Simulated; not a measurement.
# A ladder of settings on liquid hydrogen fluoride at 293 K (112 atoms), part 3 of 3

One fixed geometry of liquid hydrogen fluoride at 293 K (112 atoms) is solved on a ladder of settings. A setting counts as converged where the r.m.s. difference of forces stays under 1 % of the r.m.s. force.

Kohn-Sham DFT, PBE, PAW (set soft_2), plane waves.

The cell: 56 F and 56 H. The network of bonds at the start is that of the classical potential that made the cell. The Brillouin zone is sampled at Γ only, in a cell whose shortest periodic width is 12 Å.

So far. Step 9 (Support functions high): The refusal is over memory: the job needs 17.85 GiB where 15.50 GiB were allowed. Step 10 (Another try, on a changed input): The fault in the input: an unknown accuracy word (support_functions.accuracy = "tight"). The fix is to type low, medium or high.

### 12. The reference in detail

The comparisons rest on this run, so its electronic structure is set out here.

Length of the force by element:

```
element  coordination  atoms  mean length of the force (eV/Å)  spread  least  most
      F           all     56                             1.40   0.811  0.250  3.76
      H           all     56                            0.925   0.576  0.198  3.25
```

Intrinsic-atomic-orbital charges by element:

```
element  coordination  atoms  mean charge (e)  spread   least    most
      F           all     56           -0.484  0.0195  -0.534  -0.445
      H           all     56            0.484  0.0062   0.468   0.497
```

Density of states as counts of states in windows of 1 eV (from the Fermi level), total and the larger projections:

```
from (eV)  to (eV)  total    F p  H s
      -14      -13    0.0    0.0  0.0
      -13      -12    0.4    0.3  0.1
      -12      -11   19.8   14.5  4.1
      -11      -10   18.3   13.7  3.2
      -10       -9   17.5   13.6  2.5
       -9       -8   13.8   11.2  1.4
       -8       -7   14.3   12.2  1.0
       -7       -6   23.8   21.5  0.9
       -6       -5   74.4   73.6  0.2
       -5       -4  131.9  131.4  0.1
       -4       -3   21.9   21.8  0.0
       -3        3    0.0    0.0  0.0
        3        4    2.0    0.0  1.2
        4        5    9.7    0.3  5.1
```

The curve was stored every 0.100 eV, coarse against its broadening of 0.08 eV, so these counts are rough.

Between -26 and -14 eV lie 104 more states.

The levels nearest the highest filled one (over half full), pooled over k-points and spins:

```
level less the highest filled one (eV)  occupation
                                -0.142           2
                                -0.126           2
                               -0.0894           2
                               -0.0552           2
                               -0.0452           2
                                     0           2
                                  7.42           0
                                  8.44           0
                                  8.59           0
                                  8.62           0
                                  8.66           0
                                  8.72           0
```

ELF in the bc plane at fractional x = 0.357, with atoms of F and H within 0.2 Å of it. It is the smooth field of the valence electrons, not physical close to the nuclei.

Ten even steps from '0' (0.00) to '9' (0.84), each cell a mean:
```
41268898313676300000000000000000366
95499789402563100000133100011001699
88346787200110123201478611367524887
98301232000002688713799845988965998
64200000000015899837988956986872345
11000000000015898624778721589961001
00000000000003554200133200146530000
00000000000000000000000000011100000
00000000000000000100000000000000000
00000000000001246654100000000000000
00000000000013689997410000000000000
00000000000014798798510000000000000
00000000000002589996300000000000000
00000000000000023431000000000000000
00000000100001331000000000000000000
00000011110027998410000001343200000
00000011110159878610110004898630000
00000000000148889825775316988862000
00000000000025566459989945988862000
00000000000001110169988722788630000
00000000000000000148985200133200000
00000000000000000013432000000000000
00002331000121000000000000000000000
00037885101354200000000000000000011
```
Columns run along b (12.3 Å), rows up along c (12.3 Å). Atoms in or near the plane, at fractional coordinates: F at (0.43, 0.30), H at (0.48, 0.25), F at (0.16, 0.95), H at (0.09, 0.92), F at (0.80, 0.81), H at (0.73, 0.82), H at (0.55, 0.80), F at (0.48, 0.51), F at (0.98, 0.89), H at (0.91, 0.85), F at (0.79, 0.24), H at (0.66, 0.21).

Electrostatic potential energy in the bc plane at fractional x = 0.357, with atoms of F and H within 0.2 Å of it. With pseudopotentials it is smooth inside the atoms' cores, unlike the true potential.

Ten even steps from '0' (-42 eV) to '9' (4 eV), each cell a mean:
```
99873005889999999999999999999999999
47400005999999999999999999999999963
05757779999999999999998999998986510
48999999999999876887621463421372143
99999999999999621661100362100067789
99999999999999966876777898865799999
99999999999999999999999999999999999
99999999999999999999999999999999999
99999999999999999999999999999999999
99999999999999999999999999999999999
99999999999999974369999999999999999
99999999999999940028999999999999999
99999999999999984369999999999999999
99999999999999999999999999999999999
99999999999999999999999999999999999
99999999999998557999999999999999999
99999999999984001799999999977999999
99999999999997310278888788300499999
99999999999999986574012158300499999
99999999999999999983015579988999999
99999999999999999999889999999999999
99999999999999999999999999999999999
99999999999999999999999999999999999
99999889999999999999999999999999999
```
Columns run along b (12.3 Å; values clipped at the 3rd and 97th percentile), rows up along c (12.3 Å). Atoms in or near the plane, at fractional coordinates: F at (0.43, 0.30), H at (0.48, 0.25), F at (0.16, 0.95), H at (0.09, 0.92), F at (0.80, 0.81), H at (0.73, 0.82), H at (0.55, 0.80), F at (0.48, 0.51), F at (0.98, 0.89), H at (0.91, 0.85), F at (0.79, 0.24), H at (0.66, 0.21).

Mean intrinsic-atomic-orbital charges: F -0.48, H +0.48 e. The largest share in the top eV of filled states is F p (100 % of the projected weight), and in the lowest eV of empty states H s (80 % of the projected weight).

### 13. Structure statistics

Bonds and neighbours are counted at the geometry of the runs.

Density 1.01 g/cm³, 16.44 Å³ an atom.

Pair distribution functions g(r), in bins of 0.2 Å:

```
r (Å)  total   F-F    F-H   H-H
 0.90   6.70  0.00  13.35  0.00
 1.10   0.33  0.00   0.67  0.00
 1.30   2.46  0.00   4.91  0.00
 1.50   0.98  0.00   1.97  0.00
 1.70   0.04  0.00   0.09  0.00
 1.90   0.03  0.00   0.00  0.12
 2.10   0.41  0.30   0.00  1.35
 2.30   1.78  3.82   0.00  3.33
 2.50   0.37  0.85   0.11  0.39
 2.70   0.33  0.18   0.41  0.33
 2.90   0.66  0.67   0.69  0.61
 3.10   1.31  1.32   1.42  1.10
 3.30   1.31  0.91   1.67  1.02
 3.50   1.38  1.00   1.77  0.95
 3.70   1.07  0.95   1.37  0.58
 3.90   0.95  0.86   0.78  1.41
 4.10   1.02  1.13   0.82  1.31
 4.30   1.18  1.34   1.00  1.36
 4.50   1.07  1.31   0.94  1.09
 4.70   0.94  1.04   0.86  1.00
 4.90   0.87  0.79   0.95  0.80
 5.10   0.92  0.88   0.97  0.88
 5.30   1.01  1.03   1.06  0.88
 5.50   0.94  0.77   1.08  0.83
 5.70   0.95  0.84   0.97  1.01
 5.90   1.01  1.10   0.96  1.02
```

Local excerpt of 10 atoms (numbers count through the whole input) about F61, picked at random; x, y, z are measured from there.

```
atom      x      y      z  distance (Å)  intrinsic-atomic-orbital charge (e)     Fx     Fy  Fz (eV/Å)
 F61   0.00   0.00   0.00          0.00                                -0.47   0.79   0.07      -0.07
 H62   0.54  -0.09   0.78          0.96                                 0.48   0.47  -0.44       1.13
 H30  -0.93   0.17  -0.85          1.28                                 0.49   1.84  -0.33       1.33
 F29  -1.67   0.30  -1.39          2.19                                -0.48  -2.67   0.55      -1.43
 F57   1.23  -0.37   2.03          2.40                                -0.50   0.32   2.70      -2.59
 F31   0.81  -2.73  -0.28          2.86                                -0.49   0.59   1.06      -0.54
 H58   1.19  -1.01   2.69          3.11                                 0.48  -0.21  -1.46       1.45
 H88  -0.38  -2.95  -0.98          3.13                                 0.48   0.71  -0.12       0.64
 H52   2.74   1.78   0.36          3.28                                 0.48  -0.15   0.68      -0.32
 F47   3.26   0.59   0.20          3.32                                -0.48   0.48   0.19       0.54
```

### 14. Summary of results

```json
{
  "free energy per atom": "-412.2101 eV/atom",
  "pressure": "3.571 GPa",
  "r.m.s. force component": "0.7956 eV/Å",
  "gap (highest filled to lowest empty level)": "7.415 eV",
  "wall time of the 6 DFT runs": "44 s"
}
```

**Reading.** Tightening the reference moves its forces by 0.82 % with a cutoff of 500 eV, within the tolerance. No finished run tests a denser k-mesh on its own, so convergence there is open. Among the changes of functional, dispersion, potentials or spin set against this reference, functional r2SCAN (500 eV) moves the forces most, by 270 meV/Å r.m.s. (34 %).

Filled and empty levels are parted by 7.42 eV (at Γ alone); a semilocal functional tends to put such gaps too low. In a disordered cell it changes from sample to sample and from frame to frame.

Caveats: The force components of 0.80 eV/Å r.m.s. come partly from thermal motion and partly from the difference between the classical potential and DFT. The pressure of 3.6 GPa is that of one thermal frame, in which the classical model's bond lengths enter as well as the volume, without the kinetic term and with the strain of bonds inside molecules.

Against the measurements quoted at the start:

```
            quantity  measured  this cell  difference  method of the measurement
nearest F–H distance   0.958 Å     0.96 Å      +0.2 %        neutron diffraction
nearest F–F distance    2.56 Å     2.31 Å      -9.8 %        neutron diffraction
```

The cell differs from the measured distances by up to 9.8 %. Distances of this cell are positions of the first main peak of g(r), or bond means where the peak is narrow; means over all bonds within a cutoff lie farther out for broad shells. The network comes from the model that made the cell; DFT did not move the atoms, so distances and counts test that model.

Measured cost of this study's runs, whether or not they are used above (SCF and DOS, HF, 112 atoms, k-mesh 1×1×1), all on 8 threads of AMD EPYC 9R45 (Zen 5), shared host:

| level | cutoff | wall time |
| --- | --- | --- |
| PBE | 420 eV | 4.3 s |
| PBE | 1050 eV | 15 s |
| – | 420 eV | 7.7 s |
| r2SCAN | 500 eV | 9.5 s |
| PBE | 500 eV | 4.6 s |
| LDA | 420 eV | 3.8 s |

[Logs are printed without paths, hosts, clocks, repeated set-up lines and the standing remarks that a program may print on its own settings, such as how far it seeks lower states.]

[Hosts, paths, dates, database ids (printed as entryN), source tags and the programs' standing remarks are cut or masked in the printed files.]
